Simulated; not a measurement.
# CdF2 (model cell, started as CdI2 type): following an unstable mode

Aim: this structure of CdF2 (model cell, started as CdI2 type) is to be tested for unstable modes, and one is followed downhill.

Program: an electronic-structure code. Level of theory: DFT LDA, scalar-relativistic, plane waves, PAW. Results are calculated unless marked as measured.

The structure was built from a prototype and need not be the compound's stable phase.

### 1. The starting structure

The structure is trigonal, space group P-3m1 (No. 164). The conventional cell has a = 3.454 Å, b = 3.454 Å, c = 3.904 Å, α = 90.00°, β = 90.00°, γ = 120.00°. Nearest to Cd lie 6 F at 2.21 Å. Nearest to F lie 3 Cd at 2.21 Å. Farther neighbours and most contacts between anions are not listed.

Structure file:

```cif
data_structure
_symmetry_space_group_name_H-M 'P-3m1'
_symmetry_Int_Tables_number 164
_cell_length_a 3.4542
_cell_length_b 3.4542
_cell_length_c 3.9036
_cell_angle_alpha 90.000
_cell_angle_beta 90.000
_cell_angle_gamma 120.000
_cell_volume 40.34
loop_
_atom_site_label
_atom_site_type_symbol
_atom_site_symmetry_multiplicity
_atom_site_Wyckoff_symbol
_atom_site_fract_x
_atom_site_fract_y
_atom_site_fract_z
_atom_site_occupancy
Cd1 Cd 1 a 0.00000 0.00000 0.00000 1
F1 F 2 d 0.33333 0.66667 0.24674 1
```

### 2. The dispersion

The cell comes from relaxations at this level that are not shown. Stability and thermal properties need the whole zone. Linear response on a 3×3×4 q mesh gives force constants as far as a supercell of that size would, and the tensors from the zone-centre run are typed in so that the long-range dipole term is interpolated apart.

File input.yaml:

```yaml
crystal:
  lattice:
    - [3.4541893859, 0.0, 0.0]
    - [-1.7270946929, 2.9914157577, 0.0]
    - [0.0, 0.0, 3.9035812096]
  atoms:
    - { symbol: Cd, position: [0.0, 0.0, 0.0] }
    - { symbol: F, position: [0.3333333333, 0.6666666667, 0.246741678] }
    - { symbol: F, position: [0.6666666667, 0.3333333333, 0.753258322] }
kpoints:
  mp_grid: { grid: [9, 9, 8] }
hamiltonian:
  xc: lda
scf:
  occupations: { method: fixed }
output:
  eigenvalues: true
phonons:
  method: dfpt
  qmesh: [3, 3, 4]
  temperatures: { t_max: 1000, t_step: 50 }
  qpath:
    path:
      - [[0.0, 0.0, 0.0], [0.5, 0.0, 0.0], [0.33333333, 0.33333333, 0.0], [0.0, 0.0, 0.0], [0.0, 0.0, 0.5], [0.5, 0.0, 0.5], [0.33333333, 0.33333333, 0.5], [0.0, 0.0, 0.5]]
      - [[0.5, 0.0, 0.5], [0.5, 0.0, 0.0]]
      - [[0.33333333, 0.33333333, 0.5], [0.33333333, 0.33333333, 0.0]]
    npoints: 10
  non_analytic_term:
    high_frequency_dielectric_tensor: [[2.9854, 0.0, 0.0], [0.0, 2.9854, 0.0], [0.0, 0.0, 2.5026]]
    born_effective_charges:
      - { species: Cd, tensor: [[2.5739, 0.0, 0.0], [0.0, 2.5739, 0.0], [0.0, 0.0, 1.7436]] }
      - { species: F, tensor: [[-1.287, 0.0, 0.0], [0.0, -1.287, 0.0], [0.0, 0.0, -0.8718]] }
      - { species: F, tensor: [[-1.287, 0.0, 0.0], [0.0, -1.287, 0.0], [0.0, 0.0, -0.8718]] }
    source: "zone-centre run at this cell"
```

Run with:

```console
$ dft run input.yaml --threads 4 --pin off --max-ram 7168MiB --backend cpu --events-out ev --progress --plain --runs-dir out
```

Numbers of over 12 decimals in the logs are rounded to 6 here.

The program printed:

```text
Warning: phonons: the dynamical matrix that this run interpolates holds no multipole term above the dipole-dipole one, and a site of this crystal is no centre of inversion, so its interpolated transverse optical and acoustic branches and sound speeds can stay off near Gamma, and the density of states and the thermodynamics with them. What a run solves at a wave vector of phonons.qpoints, Gamma apart, where the deck admits one, is free of this, and under fd what a larger phonons.supercell samples
Engine: dft, aarch64-unknown-linux-gnu
Pseudopotentials: kind: paw
Pseudopotential: Cd, paw, valence charge 20, recommended cutoff 420 eV (normal), Cd.paw
Pseudopotential: F, paw, valence charge 7, recommended cutoff 420 eV (normal), F.paw
Functional definition: SPW92
  exchange = slater_x
  correlation = pw_c
Crystal: 3 atoms, lattice volume = 40.335 Å³
Basis set: ecut = 420 eV, 781 PW (Γ), exchange–correlation on 48×48×54 points (8 copies of the dense FFT grid, shifted against one another)
Bands: 21, of which v1, the nominal top of the filled ones, is band 17 counted from 1 (16 counted from 0)
Symmetry: 12 space group operations
k-points: 81 of 648
Non-local potential: Cd, projectors of the file, l = 0: 3, l = 1: 2, l = 2: 2, l = 3: 1
Non-local potential: F, projectors of the file, l = 0: 2, l = 1: 2, l = 2: 1
PAW form: soft (Blöchl's): semilocal exchange-correlation on the pseudo side does not see the compensation charge
PAW frozen core: Cd, regenerated for the run's functional, and the local potential with it (the file was generated under x = pbe(κ = 0.804, μ = 0.219515), c = pbe(β = 0.066725))
PAW frozen core: F, regenerated for the run's functional, and the local potential with it (the file was generated under x = pbe(κ = 0.804, μ = 0.219515), c = pbe(β = 0.066725))
PAW one-centre angular grid: Cd, 590 points (default); XC on 64 Gauss nodes
PAW one-centre angular grid: F, 110 points (default); XC on 64 Gauss nodes
Initial density: superposition of atomic densities (neutral atoms: chi_scale 0, normalization atom), corrected by the library's trained network
Initial wavefunctions: pseudopotential atomic-orbital guess
Functional: x = slater, c = lda
SCF iter   1: F=—  HF=-9706.000015 eV  |F-HF|=—  |Δ(HF+E_count)|=         —  Δρ=2.26e-2  dr2=1.50e-1  ethr=1.77e-3  ⟨swp⟩=4.6  Hψ=6116  notcnv=0  defer=160
preconditioner: auto → Resta (q_TF=auto, 2.652 Å⁻¹)  ε∞=4.4  [insulator: Δε(μ)=2.559 eV  Ē_g=16.102 eV  n_scr=20 (ndim 8)  ℏωp=29.8 eV  f_vac=0.157  ε∞_Penn≈4.4]
SCF iter   2: F=—  HF=-9705.957326 eV  |F-HF|=—  |Δ(HF+E_count)|=   4.27e-2  Δρ=5.54e-3  dr2=5.30e-3  ethr=4.41e-4  ⟨swp⟩=2.6  Hψ=3343  notcnv=0  defer=157
SCF iter   3: F=—  HF=-9705.955952 eV  |F-HF|=—  |Δ(HF+E_count)|=   1.37e-3  Δρ=2.39e-3  dr2=1.48e-3  ethr=1.56e-5  ⟨swp⟩=2.6  Hψ=2750  notcnv=0  defer=160
SCF iter   4: F=—  HF=-9705.955549 eV  |F-HF|=—  |Δ(HF+E_count)|=   4.03e-4  Δρ=5.54e-4  dr2=8.99e-5  ethr=4.35e-6  ⟨swp⟩=1.0  Hψ=1701  notcnv=0  defer=36
SCF iter   5: F=—  HF=-9705.955548 eV  |F-HF|=—  |Δ(HF+E_count)|=   1.27e-6  Δρ=1.44e-4  dr2=6.08e-6  ethr=2.64e-7  ⟨swp⟩=2.2  Hψ=2225  notcnv=0
SCF iter   6: F=—  HF=-9705.955552 eV  |F-HF|=—  |Δ(HF+E_count)|=   3.55e-6  Δρ=1.88e-5  dr2=9.21e-8  ethr=1.79e-8  ⟨swp⟩=2.3  Hψ=2607  notcnv=0
SCF iter   7: F=—  HF=-9705.955557 eV  |F-HF|=—  |Δ(HF+E_count)|=   5.38e-6  Δρ=2.54e-6  dr2=3.08e-9  ethr=2.71e-10  ⟨swp⟩=2.1  Hψ=2695  notcnv=0
SCF iter   8: F=—  HF=-9705.955557 eV  |F-HF|=—  |Δ(HF+E_count)|=  6.37e-10  Δρ=6.67e-7  dr2=2.03e-10  ethr=9.06e-12  ⟨swp⟩=2.6  Hψ=2830  notcnv=0
SCF iter   9: F=-9705.955557 eV  HF=-9705.955557 eV  |F-HF|=1.82e-12  |Δ(HF+E_count)|=  9.09e-12  Δρ=1.16e-7  dr2=4.87e-12  ethr=1.00e-12  ⟨swp⟩=4.0  Hψ=8436  notcnv=0
SCF 1 converged in 9 iterations: F = -9705.955557 eV  dr2 = 4.87e-12
  greatest PAW one-centre occupation: 1.000 electrons in one spin orbital (limit 2), on the Cd atom at site 0 (counted from 0), in its partial waves of l = 0
NSCF: frozen V_eff on 81 k-points
NSCF: frozen V_eff on 185 k-points
DFPT response loops at q = (0, 0, 0) (fractional): preconditioner auto → none (the input reference at scf.mixing.eps_inf says where Resta's filter doesn't serve); β = 0.50; Broyden in place of MSR1
NSCF: frozen V_eff on 720 k-points
DFPT response loops at q = (0, 0, 0.25) (fractional): preconditioner auto → Resta (q_TF=auto, 2.652 Å⁻¹)  ε∞=4.6 (no band partly filled); β = 1.00, the filter's whole step (`scf.mixing.beta` (0.50) is not read by the response loops at its default; to damp them type it under 1.00, their step now; it binds the ground state too); Broyden in place of MSR1
NSCF: frozen V_eff on 370 k-points
DFPT response loops at q = (0, 0, -0.5) (fractional): mixed as the last ones told, above
NSCF: frozen V_eff on 720 k-points
DFPT response loops at q = (0, 0.333333, 0) (fractional): mixed as the last ones told, above
NSCF: frozen V_eff on 720 k-points
DFPT response loops at q = (0, 0.333333, 0.25) (fractional): mixed as the last ones told, above
NSCF: frozen V_eff on 720 k-points
DFPT response loops at q = (0, 0.333333, -0.5) (fractional): mixed as the last ones told, above
NSCF: frozen V_eff on 720 k-points
DFPT response loops at q = (0, 0.333333, -0.25) (fractional): mixed as the last ones told, above
NSCF: frozen V_eff on 666 k-points
DFPT response loops at q = (0.333333, 0.333333, 0) (fractional): mixed as the last ones told, above
NSCF: frozen V_eff on 1296 k-points
DFPT response loops at q = (0.333333, 0.333333, 0.25) (fractional): mixed as the last ones told, above
NSCF: frozen V_eff on 666 k-points
DFPT response loops at q = (0.333333, 0.333333, -0.5) (fractional): preconditioner auto → none (the input reference at scf.mixing.eps_inf says where Resta's filter doesn't serve); β = 0.50; Broyden in place of MSR1
SCF converged after 9 iterations
Free energy (F): -9705.955557 eV
Harris-Foulkes:  -9705.955557 eV  (|F-HF|=1.82e-12)
Internal energy: -9705.955557 eV  (E = F + TS)
E sigma→0 (E₀):  -9705.955557 eV
Fermi energy:    5.688787 eV
--- Per-component energies (eV) ---
  E_band       = -511.048464
  E_kinetic    = 915.455860
  E_local      = -4443.857409  (includes V_loc(G=0)·N_el)
  E_nonlocal   = 195.869974
  E_hartree    = 1961.501318
  E_xc         = -330.021624
  E_vxc        = -421.393233  (∫ρ·V_xc dr)
  E_paw        = -4325.315002  (= ΣΔE_a)
  E_vpaw       = -680.130376  (= ΣTr[D̂ρ^β])
  E_aug_tail   = 0.004007  (compensation charges beyond the density's cutoff)
  E_ewald      = -3680.585753
  E_core_change = 0.993072  (= ΣΔE_core)
  E_smearing   = -0.000000  (= −TS)
  E_closure    = -0.000000  (closes the sum)
  Σ components = -9705.955557   (vs F -9705.955557, Δ=0.00e0)
--- Band table (eV; the first three rows and the last of 81) ---
  k-point 0: bands = [... 13 lower, 4.0821, 4.9820, 5.4405, 5.4405, 8.4840, 15.3605, 20.4008, 20.4008]
  k-point 1: bands = [... 13 lower, 4.0442, 4.7692, 5.4809, 5.4809, 8.7903, 15.0398, 20.4589, 20.4589]
  k-point 2: bands = [... 13 lower, 3.9595, 4.3206, 5.5725, 5.5725, 9.5335, 14.2067, 20.6164, 20.6164]
  k-point 80: bands = [... 13 lower, 3.1911, 3.1911, 5.4945, 5.4945, 14.0972, 14.9480, 17.6324, 17.6324]
--- Phonons (Γ-DFPT): 4 representative perturbations + reference (Σ response iterations 16) ---
  ASR residual: 4.298e-5 → 0.000e0 eV/Å²; symmetrization residual: 2.518e-6 eV/Å²
  ASR residual per site (eV/Å²): 3.23e-5 4.30e-5 4.30e-5
  Γ frequencies (cm⁻¹): 0.00 0.00 0.00 220.90 275.67 275.67 291.05 291.05 321.68
--- Phonons (arbitrary-q DFPT): 10 irreducible q on the 3×3×4 mesh ---
  q = [0.0000, 0.0000, 0.0000] (star 1, of the zone-centre solve; hermiticity 5.69e-7, symmetrization 2.73e-10): -0.00 0.00 0.00 220.90 275.67 275.67 291.05 291.05 321.68
  q = [0.0000, 0.0000, 0.2500] (star 2, 4 solved perturbations in 1024 linear systems a pass and spin channel, the states on 360 of 648 k-point pairs; hermiticity 7.75e-7, symmetrization 2.88e-9): 24.49 24.49 40.15 264.20 264.20 299.71 299.71 310.96 327.60
  q = [0.0000, 0.0000, -0.5000] (star 1, 4 solved perturbations in 532 linear systems a pass and spin channel, the states on 185 of 648 k-point pairs; hermiticity 8.57e-7, symmetrization 2.86e-9): 35.23 35.23 56.88 256.29 256.29 304.67 304.67 307.16 330.42
  q = [0.0000, 0.3333, 0.0000] (star 6, 6 solved perturbations on 360 of 648 k-point pairs; hermiticity 5.47e-7, symmetrization 4.94e-9): 15.95 84.22 146.10 223.13 227.26 301.29 322.02 342.62 405.37
  q = [0.0000, 0.3333, 0.2500] (star 6, 6 solved perturbations on 360 of 648 k-point pairs; hermiticity 8.09e-7, symmetrization 1.81e-7): 20.53 72.84 138.63 237.29 242.61 304.07 319.76 333.36 389.58
  q = [0.0000, 0.3333, -0.5000] (star 6, 6 solved perturbations on 360 of 648 k-point pairs; hermiticity 7.49e-7, symmetrization 8.60e-9): 48.98 76.35 134.84 245.63 249.74 261.91 330.66 340.56 383.40
  q = [0.0000, 0.3333, -0.2500] (star 6, 6 solved perturbations on 360 of 648 k-point pairs; hermiticity 7.58e-7, symmetrization 7.15e-8): 48.46 87.65 143.16 220.94 225.37 282.59 334.84 340.58 398.51
  q = [0.3333, 0.3333, 0.0000] (star 2, 4 solved perturbations in 916 linear systems a pass and spin channel, the states on 333 of 648 k-point pairs; hermiticity 3.09e-6, symmetrization 1.53e-6): -40.85 143.47 143.47 262.81 262.81 273.68 330.54 330.54 398.76
  q = [0.3333, 0.3333, 0.2500] (star 4, 4 solved perturbations in 1760 linear systems a pass and spin channel, the states on 648 of 648 k-point pairs; hermiticity 5.82e-7, symmetrization 1.41e-8): 39.86 145.00 145.00 230.65 230.65 284.42 346.09 346.09 389.45
  q = [0.3333, 0.3333, -0.5000] (star 2, 4 solved perturbations in 916 linear systems a pass and spin channel, the states on 333 of 648 k-point pairs; hermiticity 6.92e-7, symmetrization 1.37e-7): 68.94 149.78 149.78 200.15 200.15 297.76 355.89 355.89 377.66
  sum rule: each row above includes the acoustic sum rule's correction from the zone centre's row sums; it moved no ω² by more than (0.78 cm⁻¹)²
  mesh force constants: q→R imaginary residual 0.00e0; ASR residual 4.298e-5 → 0.000e0 eV/Å²; symmetrization residual 3.553e-15 eV/Å²
  interpolated dispersion: 94 rows × 9 modes
  density of states and harmonic sums: on the 21×21×16 q-mesh, interpolated from the force constants of a 3×3×4 supercell (with the dipole–dipole term of supplied tensors)
  largest difference from the sums on the solved wave vectors: F 1.16e-2 eV, S 1.28e-5 and C_V 2.28e-6 eV/K
  zero-point energy: 0.128155 eV/cell   skipped modes (ω ≤ 0): 99, of them read as no rigid motion or as one in doubt: 96 (1.528e-1 modes/cell left out, lowest -40.85 cm⁻¹)   left out of the sums: 1.70e-2 of the cell's modes: C_V's classical limit lies that fraction below 3 k_B per atom; for a crystal, a wire or a layer, F and S can be off by more, and a phonons.interpolated_qmesh denser along its periods is the remedy for the sampling
```

Elapsed: 3.8 min, on 4 threads of Arm Neoverse V2, shared host; peak memory 1.4 GiB.

This step gave:

```
gap on the k-mesh                                       : 2.795 eV
volume per atom                                         : 13.45 Å³
sum-rule residual before enforcement                    : 4.30e-5 eV/Å²
lowest frequency on the path                            : -40.85 cm⁻¹
point group                                             : -3m
highest frequency on the path or at a solved wavevector : 424.3 cm⁻¹
highest optical mode at the zone centre (no LO-TO term) : 321.7 cm⁻¹
lowest optical zone-centre mode                         : 220.9 cm⁻¹
lowest mode on the q mesh (acoustic modes at Γ apart)   : -40.85 cm⁻¹
```

Frequencies (cm⁻¹) solved at each irreducible wavevector; negative means imaginary. Frequencies by wavevector, by row:

```
q in reciprocal lattice units  star  mode 1  mode 2  mode 3  mode 4  mode 5  mode 6  mode 7  mode 8  mode 9
                        0 0 0     1       0       0       0   220.9   275.7   275.7   291.1   291.1   321.7
                     0 0 0.25     2    24.5    24.5    40.1   264.2   264.2   299.7   299.7     311   327.6
                     0 0 -0.5     1    35.2    35.2    56.9   256.3   256.3   304.7   304.7   307.2   330.4
                   0 0.3333 0     6    15.9    84.2   146.1   223.1   227.3   301.3     322   342.6   405.4
                0 0.3333 0.25     6    20.5    72.8   138.6   237.3   242.6   304.1   319.8   333.4   389.6
                0 0.3333 -0.5     6      49    76.3   134.8   245.6   249.7   261.9   330.7   340.6   383.4
               0 0.3333 -0.25     6    48.5    87.7   143.2   220.9   225.4   282.6   334.8   340.6   398.5
              0.3333 0.3333 0     2   -40.9   143.5   143.5   262.8   262.8   273.7   330.5   330.5   398.8
           0.3333 0.3333 0.25     4    39.9     145     145   230.7   230.7   284.4   346.1   346.1   389.4
           0.3333 0.3333 -0.5     2    68.9   149.8   149.8   200.2   200.2   297.8   355.9   355.9   377.7
```

Interpolated from a 3×3×4 q mesh, with the LO-TO term (at Γ the limit along the path; where Γ stands inside the path, tables give the limit on arrival). Phonon branches along the path, in cm⁻¹:

| point | branch 1 | branch 2 | branch 3 | branch 4 | branch 5 | branch 6 | branch 7 | branch 8 | branch 9 |
| --- | --- | --- | --- | --- | --- | --- | --- | --- | --- |
| Γ | 0 | 0 | 0 | 221 | 276 | 276 | 291 | 322 | 424 |
| halfway | 17 | 66 | 122 | 222 | 234 | 294 | 320 | 332 | 413 |
| M | 9 | 102 | 163 | 213 | 235 | 306 | 330 | 352 | 395 |
| halfway | -31 | 118 | 158 | 239 | 243 | 294 | 327 | 344 | 398 |
| K | -41 | 144 | 144 | 263 | 263 | 274 | 330 | 330 | 399 |
| halfway | -18 | 84 | 131 | 220 | 257 | 276 | 319 | 339 | 410 |
| Γ | 0 | 0 | 0 | 221 | 276 | 276 | 291 | 322 | 424 |
| halfway | 24 | 24 | 40 | 264 | 264 | 300 | 300 | 311 | 328 |
| A | 35 | 35 | 57 | 256 | 256 | 305 | 305 | 307 | 330 |
| halfway | 45 | 63 | 112 | 248 | 250 | 278 | 324 | 329 | 372 |
| L | 58 | 90 | 160 | 238 | 244 | 252 | 337 | 354 | 389 |
| halfway | 62 | 115 | 156 | 218 | 220 | 282 | 348 | 353 | 384 |
| H | 69 | 150 | 150 | 200 | 200 | 298 | 356 | 356 | 378 |
| halfway | 41 | 83 | 119 | 229 | 263 | 278 | 311 | 351 | 373 |
| A | 35 | 35 | 57 | 256 | 256 | 305 | 305 | 307 | 330 |
| jump to L | 58 | 90 | 160 | 238 | 244 | 252 | 337 | 354 | 389 |
| halfway | 38 | 96 | 161 | 228 | 228 | 288 | 340 | 345 | 394 |
| M | 9 | 102 | 163 | 213 | 235 | 306 | 330 | 352 | 395 |
| jump to H | 69 | 150 | 150 | 200 | 200 | 298 | 356 | 356 | 378 |
| halfway | 40 | 145 | 145 | 231 | 231 | 284 | 346 | 346 | 389 |
| K | -41 | 144 | 144 | 263 | 263 | 274 | 330 | 330 | 399 |

The phonon branches as a text plot (rows in cm⁻¹):

```
    415 |*****         ******
    395 |     *********                 ***           ****** ****
    376 |                            ***   *******          *
    356 |     ****                  *   ************  ** *****
    337 |   ** ***********     ***** ******    ** **********  ***
    318 |******   ** ************  ***           *   *
    298 |** *******        *********        ****  ****   ****
    279 |***       ************     **     *    **     **    ****
    260 | **       ********    ************      ******         *
    240 |   * *****   *              *****      * **  **  **  **
    221 |*********     ******             **   ***     ***** *
    201 |                                   ****            *
    182 |
    163 |     *****                     *****         ******
    143 |    *     *****               *     ****           *****
    124 |   *     *     *             *    **  * *
    105 |     ****    ** *           *    *     * *     ****
     85 |  * *          * *         *  ***       * *  **
     66 |   *            *       *** ** ********  *** *     *
     46 | **              *    **  *****        ****** **    **
     27 |**                *  *****                      **
      8 |********          ****                            *
    -12 |        *      ***                                    *
    -31 |         ******                                        *
         Γ      M   K       Γ     A      L   H      A|L   M|H   K
```

Symmetry leaves 10 wavevectors to solve. The lowest mode among them, the acoustic zeros apart, lies at q = (0.333, 0.333, 0) and is imaginary, 40.9i cm⁻¹, so the energy falls along it.

### 3. The mode frozen in, largest atomic shift 0 Å

The mode followed lies at q = (0.333, 0.333, 0) with frequency 40.8i cm⁻¹, the softest among the wavevectors solved. At small amplitude the distorted cell has space group no. 147 by a symmetry search on the positions. The undistorted cell that holds it gives the zero of energy on the same k mesh.

System of this step: CdF2 (model cell, started as CdI2 type). It takes space group P-3m1 (No. 164, trigonal). Conventional cell: a = 3.454 Å, b = 3.454 Å, c = 3.904 Å, α = 90.00°, β = 90.00°, γ = 120.00°. Nearest to Cd lie 6 F at 2.21 Å. F has 3 Cd at 2.21 Å nearest. Farther neighbours and most contacts between anions are not listed.

File input.yaml:

```yaml
crystal:
  lattice:
    - [0.0, 0.0, 3.9035812096]
    - [5.1812840788, 2.9914157576, 0.0]
    - [1.0e-10, 5.9828315153, 0.0]
  atoms:
    - { symbol: Cd, position: [0.0, 0.3333333333, 0.3333333333] }
    - { symbol: Cd, position: [0.0, 0.6666666667, 0.6666666667] }
    - { symbol: Cd, position: [0.0, 0.0, 1.0] }
    - { symbol: F, position: [0.246741678, 0.0, 0.3333333333] }
    - { symbol: F, position: [0.246741678, 0.3333333333, 0.6666666667] }
    - { symbol: F, position: [0.246741678, 0.6666666667, 1.0] }
    - { symbol: F, position: [0.753258322, 0.3333333333, 1.0] }
    - { symbol: F, position: [0.753258322, 0.6666666667, 0.3333333333] }
    - { symbol: F, position: [0.753258322, 1.0, 0.6666666667] }
kpoints:
  mp_grid: { grid: [6, 6, 6] }
hamiltonian:
  xc: lda
scf:
  occupations: { method: gaussian, width: 0.02 }
output:
  forces: true
  stress: true
  eigenvalues: true
```

The program printed:

```text
[...]
Crystal: 9 atoms, lattice volume = 121.006 Å³
Basis set: ecut = 420 eV, 2341 PW (Γ)
Bands: 62, of which v1, the nominal top of the filled ones, is band 51 counted from 1 (50 counted from 0)
Symmetry: 36 space group operations
[...]
k-points: 34 of 216
[...]
k-point 0: bands = [... 47 lower, 4.7288, 4.9819, 5.4405, 5.4405, 8.4840, 13.1944, 13.1944, 15.3605, ... 5 higher]
  k-point 1: bands = [... 47 lower, 4.9319, 5.0000, 5.4299, 5.4521, 8.8508, 12.9277, 13.0793, 15.5480, ... 5 higher]
  k-point 2: bands = [... 47 lower, 5.1903, 5.3342, 5.4448, 5.4709, 9.7605, 12.0588, 12.9195, 14.8804, ... 5 higher]
  k-point 33: bands = [... 47 lower, 4.9306, 5.3474, 5.3474, 5.3474, 12.6935, 12.6935, 12.6935, 13.9075, ... 5 higher]
[key lines of the parts left out:]
SCF converged after 7 iterations
Free energy (F): -29117.866447 eV
Fermi energy:    7.086453 eV
P = ⅓ Tr σ = 0.0022 GPa (0.022 kbar)
```

Run time: 2.5 s. Hardware: 4 threads; peak memory 0.53 GiB; 9.6 s of CPU time.

Numbers from this step:

| Quantity | Value |
| --- | --- |
| pressure | 0.002227 GPa |
| energy from the undistorted cell | 0 meV/atom |

At this level the gap is 2.80 eV on the k-mesh of the self-consistent run, which can miss the band edges.

[end of part 1 of 2]

[Logs are printed without paths, hosts, clocks, repeated set-up lines and the standing remarks that a program may print on its own settings, such as how far it seeks lower states.]

[Hosts, paths, dates, database ids (printed as entryN), source tags and the programs' standing remarks are cut or masked in the printed files.]
